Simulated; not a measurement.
# SnO (model cell, started as wurtzite): phonons and vibrational spectra, part 2 of 3

How does SnO (model cell, started as wurtzite) vibrate, and is this structure a minimum?

DFT PBEsol, scalar-relativistic, plane waves, PAW.

So far. Step 3 (Relaxing to small forces for the phonons): The largest force component left is 0.37 meV/Å and the pressure is 0.002 GPa, within the tolerances set. The cell now holds 19.49 Å³/atom. The relaxed cell has a = 4.087, c = 5.390 Å (conventional setting).

The structure was built from a prototype and need not be the compound's stable phase.

**4. Modes at Γ**

The zone centre comes first: it holds the modes that light can see, as far as symmetry allows. The response to a homogeneous field gives the Born charges and the dielectric tensor, and its change with displacement the Raman tensors.

Contents of input.yaml:

```yaml
crystal:
  lattice:
    - [4.0871304594, 3.0745e-06, 0.0]
    - [-2.0435678923, 3.5395572692, 0.0]
    - [0.0, 0.0, 5.3898076816]
  atoms:
    - { symbol: Sn, position: [0.3333333333, 0.6666666667, -0.0163155363] }
    - { symbol: Sn, position: [0.6666666667, 0.3333333333, 0.4836844637] }
    - { symbol: O, position: [0.3333333333, 0.6666666667, 0.3913155363] }
    - { symbol: O, position: [0.6666666667, 0.3333333333, 0.8913155363] }
kpoints:
  mp_grid: { grid: [9, 9, 4] }
hamiltonian:
  xc: pbesol
scf:
  occupations: { method: fixed }
output:
  eigenvalues: true
phonons:
  method: dfpt
  dielectric: true
  rigid_motions: translations
  raman: true
```

Run with:

```
> dft run input.yaml --threads 4 --pin off --max-ram 7168MiB --backend cpu --events-out ev --progress --plain --runs-dir out
```

Numbers of over 12 decimals in the logs are rounded to 6 here.

Log:

```text
[...]
Crystal: 4 atoms, lattice volume = 77.972 Å³
Basis set: ecut = 420 eV, 1555 PW (Γ), exchange–correlation on 60×60×80 points (8 copies of the dense FFT grid, shifted against one another)
Bands: 24, of which v1, the nominal top of the filled ones, is band 20 counted from 1 (19 counted from 0)
Symmetry: 12 space group operations
k-points: 95 of 324 (irreducible under 2 space group operations, time reversal used)
[...]
SCF iter   1: F=—  HF=-13019.702928 eV  |F-HF|=—  |Δ(HF+E_count)|=         —  Δρ=2.15e-2  dr2=3.60e-1  ethr=1.77e-3  ⟨swp⟩=5.0  Hψ=8983  notcnv=0  defer=187
[...]
SCF iter  10: F=-13019.632183 eV  HF=-13019.632183 eV  |F-HF|=5.46e-12  |Δ(HF+E_count)|=  8.37e-11  Δρ=5.96e-8  dr2=2.61e-12  ethr=1.00e-12  ⟨swp⟩=7.9  Hψ=13413  notcnv=0
SCF 1 converged in 10 iterations: F = -13019.632183 eV  dr2 = 2.61e-12
[...]
NSCF: frozen V_eff on 4 k-points
DFPT response loops at Γ: preconditioner auto → Resta (q_TF=auto, 2.441 Å⁻¹)  ε∞=7.3 (no band partly filled); β = 1.00, the filter's whole step (`scf.mixing.beta` (0.50) is not read by the response loops at its default; to damp them type it under 1.00, their step now; it binds the ground state too); Broyden in place of MSR1
── the response to a field inside a basis, on 12×12×8 k-points: an SCF that follows is theirs, and a resumed run solves both again ──
Bands: 21, of which v1, the nominal top of the filled ones, is band 20 counted from 1 (19 counted from 0)
k-points: 168
[...]
Eigensolver: Dense (168 Hₖ)
SCF iter   1: F=—  HF=-13019.626933 eV  |F-HF|=—  |Δ(HF+E_count)|=         —  Δρ=4.10e-4  dr2=4.21e-5  ethr=1.00e-1
[...]
SCF iter   7: F=-13019.626930 eV  HF=-13019.626930 eV  |F-HF|=1.09e-11  |Δ(HF+E_count)|=  1.38e-10  Δρ=1.00e-7  dr2=7.18e-12  ethr=1.00e-12
SCF 1 converged in 7 iterations: F = -13019.626930 eV  dr2 = 7.18e-12
[...]
WARN: field response: ε∞ stands inside a basis, on 12×12×8 points; the force constants stand on the 9×9×4 k-mesh, whose period is 9.82 times the interband length at k = (0.3333, 0.3333, -0.5000), direct gap 1.263 eV, under 14: take them and everything formed from them as unconverged, and compare with a denser kpoints.mp_grid
SCF converged after 10 iterations
Free energy (F): -13019.632183 eV
[...]
Internal energy: -13019.632183 eV  (E = F + TS)
E sigma→0 (E₀):  -13019.632183 eV
Fermi energy:    8.443769 eV
[...]
--- Band table (eV; the first three rows and the last of 95) ---
  k-point 0: bands = [... 16 lower, 4.9177, 4.9548, 4.9548, 5.3138, 11.6651, 12.0545, 12.0545, 12.9614]
  k-point 1: bands = [... 16 lower, 4.8395, 4.8395, 5.5388, 5.8087, 11.3794, 12.0474, 12.0474, 12.6824]
  k-point 2: bands = [... 16 lower, 4.5459, 4.5459, 6.2620, 6.2620, 11.7097, 11.7097, 12.2322, 12.2322]
  k-point 94: bands = [... 16 lower, 4.6189, 4.6189, 7.7710, 7.7710, 9.7411, 9.7411, 11.7117, 11.7117]
--- Phonons (Γ-DFPT): 4 representative perturbations + reference, on 95 of 324 k-points (Σ response iterations 12) ---
  k mesh reduced under 2 symmetry operations, with k and −k counted as one. Each operation leaves every solved perturbation unchanged. A smaller set is not considered because the run solves the response to a homogeneous field
  ASR residual: 4.761e-5 → 0.000e0 eV/Å²; symmetrization residual: 1.333e-4 eV/Å²
  ASR residual per site (eV/Å²): 2.31e-5 2.31e-5 4.76e-5 4.76e-5
  Γ frequencies (cm⁻¹): 0.00 0.00 0.00 40.48 40.48 102.98 102.98 123.93 203.96 203.96 249.23 270.67
  ε∞ (high-frequency dielectric tensor):
       11.382995    -0.000000     0.000000
       -0.000000    11.382995    -0.000000
        0.000000    -0.000000    11.503721
  ε⁰ (static dielectric tensor: ions relaxed, cell fixed):
       23.701189    -0.000000     0.000000
       -0.000000    23.701189    -0.000000
        0.000000    -0.000000    23.949506
  ε⁰ − ε∞ (ionic part):
       12.318194    -0.000000     0.000000
       -0.000000    12.318194    -0.000000
        0.000000    -0.000000    12.445786
  softest optical mode at Γ: 40.48 cm⁻¹; the repairs (sum rule, projections) moved no ω² at Γ by more than (5.29 cm⁻¹)²
  Born effective charges Z* (e; rows j = field, columns β = displacement):
    site 0:
         2.39251   -0.00000    0.00000
        -0.00000    2.39251   -0.00000
         0.00000   -0.00000    3.19144
    site 1:
         2.39251   -0.00000    0.00000
        -0.00000    2.39251   -0.00000
         0.00000   -0.00000    3.19144
    site 2:
        -2.39251    0.00000   -0.00000
         0.00000   -2.39251    0.00000
        -0.00000    0.00000   -3.19144
    site 3:
        -2.39251    0.00000   -0.00000
         0.00000   -2.39251    0.00000
        -0.00000    0.00000   -3.19144
  Z* charge neutrality: 9.722e-3 e pre-enforcement
  solved inside a basis spanned on kpoints, on 12×12×8 k-points transformed towards the longest dipole: ε∞ is read to err by 6.1e-2, Z* by 5.0e-2 e (field_mesh: kpoints solves on kpoints); Z* is corrected for what the basis lacks
  Raman tensors (in the event stream and the table raman_tensors.tsv): an entry may err by 5.1e0 Å², one of the second-order susceptibility by 1.5e2 pm/V (basis, points and sum rule); their sum over the sites missed zero by 1.213e-3 Å² ahead of its enforcement
  optical modes at Γ without the LO–TO term, one row a degenerate level:
      ω (cm⁻¹)  modes    IR ((D/Å)²/amu)  static Raman (Å⁴/amu)  depolarisation
         40.48      2             0.0000                87.6751           0.750
        102.98      2             0.0000               882.0326           0.750
        123.93      1             0.0000                 0.0000               —
        203.96      2            37.4668               124.0911           0.750
        249.23      1             0.0000                 0.0000               —
        270.67      1            33.3336              6314.9788           0.026
  optical modes at Γ + LO–TO along q̂ = [1.0000, 0.0000, 0.0000]:
      ω (cm⁻¹)  modes    IR ((D/Å)²/amu)  static Raman (Å⁴/amu)  depolarisation
         40.48      2             0.0000                87.6751           0.750
        102.98      2             0.0000               882.0326           0.750
        123.93      1             0.0000                 0.0000               —
        203.96      1            18.7334                62.0456           0.750
        249.23      1             0.0000                 0.0000               —
        270.67      1            33.3336              6314.9788           0.026
        294.31      1            18.7334               773.1467           0.750
  optical modes at Γ + LO–TO along q̂ = [0.0000, 1.0000, 0.0000]:
      ω (cm⁻¹)  modes    IR ((D/Å)²/amu)  static Raman (Å⁴/amu)  depolarisation
         40.48      2             0.0000                87.6751           0.750
        102.98      2             0.0000               882.0326           0.750
        123.93      1             0.0000                 0.0000               —
        203.96      1            18.7334                62.0456           0.750
        249.23      1             0.0000                 0.0000               —
        270.67      1            33.3336              6314.9788           0.026
        294.31      1            18.7334               773.1467           0.750
  optical modes at Γ + LO–TO along q̂ = [0.0000, 0.0000, 1.0000]:
      ω (cm⁻¹)  modes    IR ((D/Å)²/amu)  static Raman (Å⁴/amu)  depolarisation
         40.48      2             0.0000                87.6751           0.750
        102.98      2             0.0000               882.0326           0.750
        123.93      1             0.0000                 0.0000               —
        203.96      2            37.4668               124.0911           0.750
        249.23      1             0.0000                 0.0000               —
        390.54      1            33.3336              9567.2883           0.706
```

Wall time 7.1 min (4 threads of Arm Neoverse V2, shared host); peak memory 2.6 GiB.

This step gave:

| Quantity | Value |
| --- | --- |
| sum-rule residual before enforcement | 4.76e-5 eV/Å² |
| miss of the charge sum rule | 0.009722 e |
| estimated error of the dielectric tensor | 0.06135 |
| estimated error of the Born charges | 0.04992 e |
| point group | 6mm |
| highest optical mode at the zone centre (no LO-TO term) | 270.7 cm⁻¹ |
| lowest optical zone-centre mode | 40.48 cm⁻¹ |
| mean high-frequency dielectric constant | 11.42 |
| largest Born charge (third of the trace) | 2.659 e |
| mean static dielectric constant | 23.78 |
| top of the zone-centre spectrum with the field | 390.5 cm⁻¹ |

Without the LO-TO term. Patterns of degenerate modes are one choice out of their space. Modes at Γ, with each element's share of the kinetic energy:

| mode | frequency (cm⁻¹) | symmetry | Sn % | O % |
| --- | --- | --- | --- | --- |
| 1 | 0.0 | acoustic | 88 | 12 |
| 2 | 0.0 | acoustic | 88 | 12 |
| 3 | 0.0 | acoustic | 88 | 12 |
| 4 | 40.5 | E2 | 30 | 70 |
| 5 | 40.5 | E2 | 30 | 70 |
| 6 | 103.0 | E2 | 70 | 30 |
| 7 | 103.0 | E2 | 70 | 30 |
| 8 | 123.9 | B1 | 68 | 32 |
| 9 | 204.0 | E1 | 12 | 88 |
| 10 | 204.0 | E1 | 12 | 88 |
| 11 | 249.2 | B1 | 32 | 68 |
| 12 | 270.7 | A1 | 12 | 88 |

Displacements in mode 5 (40.5 cm⁻¹), the largest set to 1:
```
Sn1  0.24 -0.01  0.00
Sn2 -0.24  0.01  0.00
O3  -1.00  0.06  0.00
O4   1.00 -0.06  0.00
```

Displacements in mode 9 (204.0 cm⁻¹), the largest set to 1:
```
Sn1 -0.13 -0.03  0.00
Sn2 -0.13 -0.03  0.00
O3   1.00  0.21  0.00
O4   1.00  0.21  0.00
```

Optical modes at the zone centre, without and with the macroscopic field of the longitudinal modes; each column is sorted by frequency, so a row need not hold one and the same mode. Modes with and without the field, by row:

| rank among optical modes | no field (cm⁻¹) | q along (1, 0, 0) (cm⁻¹) | q along (0, 0, 1) (cm⁻¹) |
| --- | --- | --- | --- |
| 1 | 40.5 | 40.5 | 40.5 |
| 2 | 40.5 | 40.5 | 40.5 |
| 3 | 103 | 103 | 103 |
| 4 | 103 | 103 | 103 |
| 5 | 123.9 | 123.9 | 123.9 |
| 6 | 204 | 204 | 204 |
| 7 | 204 | 249.2 | 204 |
| 8 | 249.2 | 270.7 | 249.2 |
| 9 | 270.7 | 294.3 | 390.5 |

Born charge (rows field, columns displacement) (e), principal values of the symmetric part by kind of site:

| atom | atoms with these values | low | middle | high | mean |
| --- | --- | --- | --- | --- | --- |
| Sn1 | 2 | 2.39 | 2.39 | 3.19 | 2.66 |
| O3 | 2 | -3.19 | -2.39 | -2.39 | -2.66 |

In full for O3:

```
-2.39  0.00  0.00
 0.00 -2.39  0.00
 0.00  0.00 -3.19
```

High-frequency dielectric tensor:

```
11.38  0.00  0.00
 0.00 11.38  0.00
 0.00  0.00 11.50
```

Static dielectric tensor (ions relaxed, fixed cell):

```
23.70  0.00  0.00
 0.00 23.70  0.00
 0.00  0.00 23.95
```

Transverse modes. Infrared lines, with heights relative to the strongest:

| position (cm⁻¹) | label | relative intensity |
| --- | --- | --- |
| 40 | E2 | 0.0 |
| 103 | E2 | 0.0 |
| 124 | B1 | 0.0 |
| 204 | E1 | 100 |
| 249 | B1 | 0.0 |
| 271 | A1 | 89 |

Activity x (w_L - w)^4 (n + 1)/w, 532 nm, 300 K; the tensors are static ones, while 532 nm light lies above the computed direct gap, where resonance would change the heights; modes without the macroscopic field alone. Lines of the Raman spectrum (strongest = 100):

| position (cm⁻¹) | label | relative intensity |
| --- | --- | --- |
| 40 | E2 | 40 |
| 103 | E2 | 71 |
| 124 | B1 | 0.0 |
| 204 | E1 | 3.1 |
| 249 | B1 | 0.0 |
| 271 | A1 | 100 |

Static second-order susceptibility (pm/V), twice the coefficient d of second-harmonic generation. Second order susceptibility, by row:

| field along | xx | yy | zz | yz | xz | xy |
| --- | --- | --- | --- | --- | --- | --- |
| x | 0 | 0 | 0 | 0 | 190.8 | 0 |
| y | 0 | 0 | 0 | 190.8 | 0 | 0 |
| z | 190.8 | 190.8 | -1259 | 0 | 0 | 0 |

Before it was imposed, the acoustic sum rule was missed by 4.8e-5 eV/Å² and the charge sum rule by 0.0097 e. Small misses are needed for a sound result but don't prove that mesh and cutoff are converged. The lowest optical mode is real, 40.5 cm⁻¹.

The log warns of the k mesh: “the force constants stand on the 9×9×4 k-mesh, whose period is 9.82 times the interband length at k = (0.3333, 0.3333, -0.5000), direct gap 1.263 eV, under 14: take them and everything formed from them as unconverged”.

(Continued in part 3 of 3.)

[Logs are printed without paths, hosts, clocks, repeated set-up lines and the standing remarks that a program may print on its own settings, such as how far it seeks lower states.]

[Hosts, paths, dates, database ids (printed as entryN), source tags and the programs' standing remarks are cut or masked in the printed files.]
